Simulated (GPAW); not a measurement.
# A Mo chain with one N atom in line: converging a transmission, part 3 of 4

How do the numerical settings move the conductance of a Mo chain with one N atom in line?

GPAW 26.7.0; GPAW LCAO, PAW setups; Landauer transmission from Green's functions with principal layers (ASE), zero bias.

So far, transmission at the Fermi level (one spin): step 2 (base settings) 2.84; step 8 (density threshold: conv = 0.1) 2.84; step 9 (varying the density threshold: conv = 0.01) 2.76; step 10 (density threshold: conv = 0.001) 2.84; step 11 (varying the density threshold: conv = 1e-06) 2.84.

## Step 13: Energy step: de = 0.2

The thermal integrals interpolate T(E), so the step must resolve what lies within a few kT of the Fermi level.

This step: GPAW LCAO, PAW setups; Landauer transmission from Green's functions with principal layers (ASE), zero bias (GPAW 26.7.0).

The input, run.py:

```python
import json
import numpy as np
from ase import Atoms
from ase.transport.calculators import TransportCalculator
from gpaw import GPAW, FermiDirac
from gpaw.lcao.tools import get_lcao_hamiltonian
from scipy.linalg import eigh

# The junction with lead layers at both ends, along the third cell vector
device = Atoms(
    ['Mo', 'Mo', 'Mo', 'Mo', 'Mo', 'Mo', 'Mo', 'N', 'Mo', 'Mo', 'Mo', 'Mo', 'Mo', 'Mo', 'Mo'],
    positions=[
        [4.50000, 4.50000, 1.12500],
        [4.50000, 4.50000, 3.37500],
        [4.50000, 4.50000, 5.62500],
        [4.50000, 4.50000, 7.87500],
        [4.50000, 4.50000, 10.12500],
        [4.50000, 4.50000, 12.37500],
        [4.50000, 4.50000, 14.62500],
        [4.50000, 4.50000, 16.33080],
        [4.50000, 4.50000, 18.03660],
        [4.50000, 4.50000, 20.28660],
        [4.50000, 4.50000, 22.53660],
        [4.50000, 4.50000, 24.78660],
        [4.50000, 4.50000, 27.03660],
        [4.50000, 4.50000, 29.28660],
        [4.50000, 4.50000, 31.53660]],
    cell=[[9.0, 0.0, 0.0], [0.0, 9.0, 0.0], [0.0, 0.0, 32.6616]],
    pbc=True)

# One principal layer of the lead: the first 5 atoms of the device
lead = Atoms(
    ['Mo', 'Mo', 'Mo', 'Mo', 'Mo'],
    positions=[
        [4.50000, 4.50000, 1.12500],
        [4.50000, 4.50000, 3.37500],
        [4.50000, 4.50000, 5.62500],
        [4.50000, 4.50000, 7.87500],
        [4.50000, 4.50000, 10.12500]],
    cell=[[9.0, 0.0, 0.0], [0.0, 9.0, 0.0], [0.0, 0.0, 11.25]],
    pbc=True)

settings = dict(mode='lcao', basis='dzp', xc='LDA', h=0.18,
                occupations=FermiDirac(0.1), maxiter=250,
                mixer=dict(beta=0.1, nmaxold=8, weight=100.0),
                convergence=dict(density=0.0001))
energies = np.arange(-2, 2 + 1e-9, 0.2)
eta = 0.0001
n1, n2 = 1, 1
# k and -k transmit alike, so half of the mesh across the current serves
mesh = [(i, j) for i in range(n1) for j in range(n2) if (i, j) <= (-i % n1, -j % n2)]
weights = np.array([1 if (i, j) == (-i % n1, -j % n2) else 2 for i, j in mesh]) / (n1 * n2)

# [... helper functions left out ...]
fermi_lead = ground_state(lead, (1, 1, 10), 'lead.txt')
fermi_device = ground_state(device, (1, 1, 3), 'device.txt')
# [... loop over the mesh left out, but for ...]
        # Shift the lead onto the potential of the device's first layer
        shift = ((H[:, 0, 0] - H0[:, 0, 0]) / S0[0, 0]).real.mean()
# [...]
kT = 8.617333e-5 * 500
bias = [0.1, 0.2, 0.5, 1.0, 1.5, 2.0]
# [... integrals and printing left out ...]
```

Launch:

```console
OMP_NUM_THREADS=1 OPENBLAS_NUM_THREADS=2 python run.py
```

Output:

```text
basis functions: device 419, principal layer 145
Fermi level: lead -2.9955 eV, device -3.0255 eV; lead shifted by 0.0068 eV
largest coupling past the next layer 2.75e-05 eV, largest misfit of the first layer 0.057 eV
  E-E_F (eV)   T (one spin)  [channel counts left out]
    -2.000    1.8837e+00
    -1.800    2.0116e+00
    -1.600    2.1265e+00
    -1.400    2.2979e+00
    -1.200    2.3857e+00
    -1.000    2.4544e+00
    -0.800    2.5222e+00
    -0.600    2.6420e+00
    -0.400    2.7575e+00
    -0.200    2.8352e+00
    -0.000    2.8371e+00
     0.200    2.7912e+00
     0.400    2.7357e+00
     0.600    2.6888e+00
     0.800    2.6509e+00
     1.000    2.6087e+00
     1.200    2.5403e+00
     1.400    2.4252e+00
     1.600    2.2587e+00
     1.800    1.9431e+00
     2.000    1.0898e+00
conductance at 500 K: 2.8298 G0 a cell; thermopower 0.4481 uV/K
current from the zero-bias T(E) at 0.1 V: 21.92 uA
current from the zero-bias T(E) at 0.2 V: 43.815 uA
current from the zero-bias T(E) at 0.5 V: 109.15 uA
current from the zero-bias T(E) at 1.0 V: 215.76 uA
current from the zero-bias T(E) at 1.5 V: 318.65 uA
current from the zero-bias T(E) at 2.0 V: 418.1 uA
```

The job ended after 4.2 min (2 threads of Arm Neoverse V1, shared host; peak memory 2 GiB).

Numbers from this step:

| Quantity | Value |
| --- | --- |
| conductance | 2.830 G₀ |
| largest misfit of the first principal layer | 0.05711 eV |
| shift that aligns the lead | 0.006827 eV |

One spin. Transmission, zone mean against energy, zero at the Fermi level:

```
energy (eV)  transmission, zone mean
      -2.00                     1.88
      -1.80                     2.01
      -1.60                     2.13
      -1.40                     2.30
      -1.20                     2.39
      -1.00                     2.45
      -0.80                     2.52
      -0.60                     2.64
      -0.40                     2.76
      -0.20                     2.84
       0.00                     2.84
       0.20                     2.79
       0.40                     2.74
       0.60                     2.69
       0.80                     2.65
       1.00                     2.61
       1.20                     2.54
       1.40                     2.43
       1.60                     2.26
       1.80                     1.94
       2.00                     1.09
```

Not self-consistent under bias; the bias window is split evenly. The current through one cell, from the zero-bias transmission by bias:

| bias (V) | current through one cell, from the zero-bias transmission (μA) |
| --- | --- |
| 0.100 | 21.9 |
| 0.200 | 43.8 |
| 0.500 | 109 |
| 1.000 | 216 |
| 1.500 | 319 |
| 2.000 | 418 |

The conductance equals that of the base run to 0.2 %.

## Step 14: Varying the energy step: de = 0.1

run.py, as its differences from that of step 13:

```diff
@@ -46,3 +46,3 @@
                 convergence=dict(density=0.0001))
-energies = np.arange(-2, 2 + 1e-9, 0.2)
+energies = np.arange(-2, 2 + 1e-9, 0.1)
 eta = 0.0001
```

Output:

```text
basis functions: device 419, principal layer 145
Fermi level: lead -2.9955 eV, device -3.0255 eV; lead shifted by 0.0068 eV
largest coupling past the next layer 2.75e-05 eV, largest misfit of the first layer 0.057 eV
  E-E_F (eV)   T (one spin)  [channel counts left out]
    -2.000    1.8837e+00
    -1.900    1.9517e+00
    -1.800    2.0116e+00
    -1.700    2.0674e+00
    -1.600    2.1265e+00
    -1.500    2.2327e+00
    -1.400    2.2979e+00
    -1.300    2.3471e+00
    -1.200    2.3857e+00
    -1.100    2.4204e+00
    -1.000    2.4544e+00
    -0.900    2.4876e+00
    -0.800    2.5222e+00
    -0.700    2.5806e+00
    -0.600    2.6420e+00
    -0.500    2.6969e+00
[...]
1.300    2.4884e+00
     1.400    2.4252e+00
     1.500    2.3545e+00
     1.600    2.2587e+00
     1.700    2.1283e+00
     1.800    1.9431e+00
     1.900    1.6399e+00
     2.000    1.0898e+00
conductance at 500 K: 2.8323 G0 a cell; thermopower 0.4957 uV/K
current from the zero-bias T(E) at 0.1 V: 21.941 uA
current from the zero-bias T(E) at 0.2 V: 43.858 uA
current from the zero-bias T(E) at 0.5 V: 109.25 uA
current from the zero-bias T(E) at 1.0 V: 215.92 uA
current from the zero-bias T(E) at 1.5 V: 318.79 uA
current from the zero-bias T(E) at 2.0 V: 418.25 uA
```

The job ended after 4.3 min (2 threads; peak memory 2 GiB).

This step gave:

* conductance: 2.832 G₀

One spin. Table of transmission, zone mean by energy, zero at the Fermi level:

```
energy (eV)  transmission, zone mean
      -2.00                     1.88
      -1.90                     1.95
      -1.80                     2.01
      -1.70                     2.07
      -1.60                     2.13
      -1.50                     2.23
      -1.40                     2.30
      -1.20                     2.39
      -1.10                     2.42
      -1.00                     2.45
      -0.90                     2.49
      -0.80                     2.52
      -0.70                     2.58
      -0.60                     2.64
      -0.50                     2.70
      -0.40                     2.76
      -0.30                     2.81
      -0.20                     2.84
      -0.10                     2.84
       0.00                     2.84
       0.10                     2.82
       0.20                     2.79
       0.30                     2.76
       0.40                     2.74
       0.50                     2.71
       0.60                     2.69
       0.70                     2.67
       0.80                     2.65
       0.90                     2.63
       1.00                     2.61
       1.10                     2.58
       1.20                     2.54
       1.40                     2.43
       1.50                     2.35
       1.60                     2.26
       1.70                     2.13
       1.80                     1.94
       1.90                     1.64
       2.00                     1.09
```

Not self-consistent under bias; the bias window is split evenly. The current through one cell, from the zero-bias transmission by bias:

```csv
bias (V),"current through one cell, from the zero-bias transmission (μA)"
0.100,21.9
0.200,43.9
0.500,109
1.000,216
1.500,319
2.000,418
```

The conductance equals that of the base run to 0.2 %.

## Step 15: Varying the energy step: de = 0.025

run.py, as its differences from that of step 14:

```diff
@@ -46,3 +46,3 @@
                 convergence=dict(density=0.0001))
-energies = np.arange(-2, 2 + 1e-9, 0.1)
+energies = np.arange(-2, 2 + 1e-9, 0.025)
 eta = 0.0001
```

Output:

```text
basis functions: device 419, principal layer 145
Fermi level: lead -2.9955 eV, device -3.0255 eV; lead shifted by 0.0068 eV
largest coupling past the next layer 2.75e-05 eV, largest misfit of the first layer 0.057 eV
  E-E_F (eV)   T (one spin)  [channel counts left out]
    -2.000    1.8837e+00
    -1.975    1.9016e+00
    -1.950    1.9188e+00
[...]
1.975    1.2490e+00
     2.000    1.0898e+00
conductance at 500 K: 2.8333 G0 a cell; thermopower 0.5087 uV/K
current from the zero-bias T(E) at 0.1 V: 21.948 uA
current from the zero-bias T(E) at 0.2 V: 43.873 uA
current from the zero-bias T(E) at 0.5 V: 109.29 uA
current from the zero-bias T(E) at 1.0 V: 215.97 uA
current from the zero-bias T(E) at 1.5 V: 318.84 uA
current from the zero-bias T(E) at 2.0 V: 418.31 uA
```

Run time: 4.8 min. Hardware: 2 threads; peak memory 2 GiB.

One spin. Transmission, zone mean against energy, zero at the Fermi level:

| energy (eV) | transmission, zone mean |
| --- | --- |
| -2.000 | 1.88 |
| -1.900 | 1.95 |
| -1.800 | 2.01 |
| -1.700 | 2.07 |
| -1.600 | 2.13 |
| -1.525 | 2.87 |
| -1.500 | 2.23 |
| -1.400 | 2.30 |
| -1.300 | 2.35 |
| -1.200 | 2.39 |
| -1.100 | 2.42 |
| -1.000 | 2.45 |
| -0.900 | 2.49 |
| -0.800 | 2.52 |
| -0.700 | 2.58 |
| -0.600 | 2.64 |
| -0.500 | 2.70 |
| -0.400 | 2.76 |
| -0.300 | 2.81 |
| -0.200 | 2.84 |
| -0.100 | 2.84 |
| 0.000 | 2.84 |
| 0.100 | 2.82 |
| 0.200 | 2.79 |
| 0.300 | 2.76 |
| 0.400 | 2.74 |
| 0.500 | 2.71 |
| 0.600 | 2.69 |
| 0.700 | 2.67 |
| 0.800 | 2.65 |
| 0.900 | 2.63 |
| 1.000 | 2.61 |
| 1.100 | 2.58 |
| 1.200 | 2.54 |
| 1.300 | 2.49 |
| 1.400 | 2.43 |
| 1.500 | 2.35 |
| 1.600 | 2.26 |
| 1.700 | 2.13 |
| 1.800 | 1.94 |
| 1.900 | 1.64 |
| 2.000 | 1.09 |

The conductance equals that of the base run to 0.2 %.

## Step 16: Energy step: de = 0.0125

run.py, as its differences from that of step 15:

```diff
@@ -46,3 +46,3 @@
                 convergence=dict(density=0.0001))
-energies = np.arange(-2, 2 + 1e-9, 0.025)
+energies = np.arange(-2, 2 + 1e-9, 0.0125)
 eta = 0.0001
```

Output:

```text
basis functions: device 419, principal layer 145
Fermi level: lead -2.9955 eV, device -3.0255 eV; lead shifted by 0.0068 eV
largest coupling past the next layer 2.75e-05 eV, largest misfit of the first layer 0.057 eV
  E-E_F (eV)   T (one spin)  [channel counts left out]
    -2.000    1.8837e+00
    -1.988    1.8927e+00
    -1.975    1.9016e+00
[...]
1.987    1.1695e+00
     2.000    1.0898e+00
conductance at 500 K: 2.8333 G0 a cell; thermopower 0.5089 uV/K
current from the zero-bias T(E) at 0.1 V: 21.948 uA
current from the zero-bias T(E) at 0.2 V: 43.874 uA
current from the zero-bias T(E) at 0.5 V: 109.29 uA
current from the zero-bias T(E) at 1.0 V: 215.97 uA
current from the zero-bias T(E) at 1.5 V: 318.84 uA
current from the zero-bias T(E) at 2.0 V: 418.31 uA
```

Wall time 5.5 min (2 threads); peak memory 2 GiB.

The conductance equals that of the base run to 0.2 %.

## Step 17: Convergence in the energy step

The runs and the base run on one axis.

This step: convergence of the conductance (GPAW 26.7.0).

The conductance stays at 2.83 G₀ for energy step from 0.0125 to 0.2 eV.

## Step 18: Varying the smearing: width = 0.01

Smearing helps the SCF of a metal converge, but it blurs occupations at band edges near the Fermi level.

This step: GPAW LCAO, PAW setups; Landauer transmission from Green's functions with principal layers (ASE), zero bias (GPAW 26.7.0).

run.py, as its differences from that of step 16:

```diff
@@ -43,6 +43,6 @@
 settings = dict(mode='lcao', basis='dzp', xc='LDA', h=0.18,
-                occupations=FermiDirac(0.1), maxiter=250,
+                occupations=FermiDirac(0.01), maxiter=250,
                 mixer=dict(beta=0.1, nmaxold=8, weight=100.0),
                 convergence=dict(density=0.0001))
-energies = np.arange(-2, 2 + 1e-9, 0.0125)
+energies = np.arange(-2, 2 + 1e-9, 0.05)
 eta = 0.0001
```

Output:

```text
basis functions: device 419, principal layer 145
Fermi level: lead -2.9512 eV, device -3.0257 eV; lead shifted by -0.0124 eV
largest coupling past the next layer 2.75e-05 eV, largest misfit of the first layer 0.100 eV
  E-E_F (eV)   T (one spin)  [channel counts left out]
    -2.000    1.8654e+00
    -1.950    1.9021e+00
    -1.900    1.9386e+00
    -1.850    1.9745e+00
    -1.800    2.0098e+00
    -1.750    2.0445e+00
    -1.700    2.0788e+00
    -1.650    2.1133e+00
    -1.600    2.1501e+00
    -1.550    2.1968e+00
    -1.500    2.2540e+00
    -1.450    2.3102e+00
    -1.400    2.3405e+00
    -1.350    2.3535e+00
    -1.300    2.3649e+00
    -1.250    2.3781e+00
[...]
1.650    2.1442e+00
     1.700    2.0249e+00
     1.750    1.8805e+00
     1.800    1.7195e+00
     1.850    1.5628e+00
     1.900    1.4497e+00
     1.950    1.5637e+00
     2.000    9.7671e-01
conductance at 500 K: 2.8632 G0 a cell; thermopower 1.712 uV/K
current from the zero-bias T(E) at 0.1 V: 22.176 uA
current from the zero-bias T(E) at 0.2 V: 44.303 uA
current from the zero-bias T(E) at 0.5 V: 109.97 uA
current from the zero-bias T(E) at 1.0 V: 216.17 uA
current from the zero-bias T(E) at 1.5 V: 318.44 uA
current from the zero-bias T(E) at 2.0 V: 417.44 uA
```

Elapsed: 4.5 min, on 2 threads; peak memory 2 GiB.

Numbers from this step:

```
conductance                                 : 2.863 G₀
thermopower                                 : 1.712 μV/K
largest misfit of the first principal layer : 0.09989 eV
shift that aligns the lead                  : -0.01244 eV
transmission at the Fermi level (one spin)  : 2.871
```

One spin. Table of transmission, zone mean by energy, zero at the Fermi level:

energy (eV), transmission, zone mean and a bar from the least value:
```
    -2.00       1.87 ##############
    -1.90       1.94 ###############
    -1.80       2.01 ################
    -1.70       2.08 #################
    -1.55       2.20 ###################
    -1.45       2.31 #####################
    -1.35       2.35 #####################
    -1.25       2.38 ######################
    -1.15       2.41 ######################
    -1.05       2.44 #######################
    -0.90       2.48 #######################
    -0.80       2.51 ########################
    -0.70       2.58 #########################
    -0.60       2.64 ##########################
    -0.50       2.72 ###########################
    -0.40       2.77 ############################
    -0.25       2.85 #############################
    -0.15       2.90 ##############################
    -0.10       2.91 ##############################
    -0.05       2.90 ##############################
     0.00       2.87 #############################
     0.05       2.84 #############################
     0.15       2.78 ############################
     0.25       2.74 ###########################
     0.40       2.69 ###########################
     0.50       2.66 ##########################
     0.60       2.65 ##########################
     0.70       2.64 ##########################
     0.80       2.63 ##########################
     0.90       2.61 #########################
     1.05       2.59 #########################
     1.15       2.57 #########################
     1.25       2.53 ########################
     1.35       2.48 #######################
     1.45       2.41 ######################
     1.55       2.31 #####################
     1.70       2.02 ################
     1.80       1.72 ############
     1.90       1.45 #######
     2.00       0.98
```

Not self-consistent under bias; the bias window is split evenly. Current through one cell, from the zero-bias transmission against bias:

| bias (V) | current through one cell, from the zero-bias transmission (μA) |
| --- | --- |
| 0.100 | 22.2 |
| 0.200 | 44.3 |
| 0.500 | 110 |
| 1.000 | 216 |
| 1.500 | 318 |
| 2.000 | 417 |

The conductance, 2.86 G₀, lies 1.1 % above that of the base run.

## Step 19: Smearing: width = 0.03

run.py, as its differences from that of step 18:

```diff
@@ -43,3 +43,3 @@
 settings = dict(mode='lcao', basis='dzp', xc='LDA', h=0.18,
-                occupations=FermiDirac(0.01), maxiter=250,
+                occupations=FermiDirac(0.03), maxiter=250,
                 mixer=dict(beta=0.1, nmaxold=8, weight=100.0),
```

Output:

```text
basis functions: device 419, principal layer 145
Fermi level: lead -2.9676 eV, device -3.0432 eV; lead shifted by 0.0163 eV
largest coupling past the next layer 2.75e-05 eV, largest misfit of the first layer 0.080 eV
  E-E_F (eV)   T (one spin)  [channel counts left out]
    -2.000    1.8536e+00
    -1.950    1.8902e+00
    -1.900    1.9259e+00
    -1.850    1.9608e+00
    -1.800    1.9948e+00
    -1.750    2.0279e+00
    -1.700    2.0709e+00
    -1.650    2.0931e+00
    -1.600    2.1274e+00
    -1.550    2.1735e+00
    -1.500    2.2258e+00
    -1.450    2.2790e+00
    -1.400    2.3155e+00
    -1.350    2.3375e+00
    -1.300    2.3547e+00
    -1.250    2.3715e+00
[...]
1.650    2.1919e+00
     1.700    2.0988e+00
     1.750    1.9832e+00
     1.800    1.8470e+00
     1.850    1.6983e+00
     1.900    1.5574e+00
     1.950    1.4702e+00
     2.000    1.9003e+00
conductance at 500 K: 2.8693 G0 a cell; thermopower 1.414 uV/K
current from the zero-bias T(E) at 0.1 V: 22.221 uA
current from the zero-bias T(E) at 0.2 V: 44.383 uA
current from the zero-bias T(E) at 0.5 V: 110.08 uA
current from the zero-bias T(E) at 1.0 V: 216.31 uA
current from the zero-bias T(E) at 1.5 V: 318.68 uA
current from the zero-bias T(E) at 2.0 V: 417.83 uA
```

Wall time 4.3 min (2 threads); peak memory 2 GiB.

This step gave:

```
conductance                                 : 2.869 G₀
largest misfit of the first principal layer : 0.07961 eV
shift that aligns the lead                  : 0.01632 eV
transmission at the Fermi level (one spin)  : 2.880
```

One spin. The transmission, zone mean by energy, zero at the Fermi level:

| energy (eV) | transmission, zone mean |
| --- | --- |
| -2.00 | 1.85 |
| -1.90 | 1.93 |
| -1.80 | 1.99 |
| -1.70 | 2.07 |
| -1.55 | 2.17 |
| -1.45 | 2.28 |
| -1.35 | 2.34 |
| -1.25 | 2.37 |
| -1.15 | 2.40 |
| -1.05 | 2.44 |
| -0.90 | 2.48 |
| -0.80 | 2.52 |
| -0.70 | 2.58 |
| -0.60 | 2.64 |
| -0.50 | 2.71 |
| -0.40 | 2.77 |
| -0.25 | 2.84 |
| -0.15 | 2.89 |
| -0.10 | 2.90 |
| -0.05 | 2.90 |
| 0.00 | 2.88 |
| 0.05 | 2.85 |
| 0.15 | 2.79 |
| 0.25 | 2.75 |
| 0.40 | 2.70 |
| 0.50 | 2.67 |
| 0.60 | 2.66 |
| 0.70 | 2.65 |
| 0.80 | 2.64 |
| 0.90 | 2.62 |
| 1.05 | 2.60 |
| 1.15 | 2.57 |
| 1.25 | 2.53 |
| 1.35 | 2.48 |
| 1.45 | 2.42 |
| 1.55 | 2.33 |
| 1.70 | 2.10 |
| 1.80 | 1.85 |
| 1.90 | 1.56 |
| 2.00 | 1.90 |

Not self-consistent under bias; the bias window is split evenly. Current through one cell, from the zero-bias transmission against bias:

```
bias (V)  current through one cell, from the zero-bias transmission (μA)
   0.100                                                            22.2
   0.200                                                            44.4
   0.500                                                             110
   1.000                                                             216
   1.500                                                             319
   2.000                                                             418
```

The conductance, 2.87 G₀, lies 1.3 % above that of the base run.

[end of part 3 of 4]

[Logs are printed without paths, hosts, clocks, repeated set-up lines and the standing remarks that a program may print on its own settings, such as how far it seeks lower states.]

[Hosts, paths, dates, database ids (printed as entryN), source tags and the programs' standing remarks are cut or masked in the printed files.]
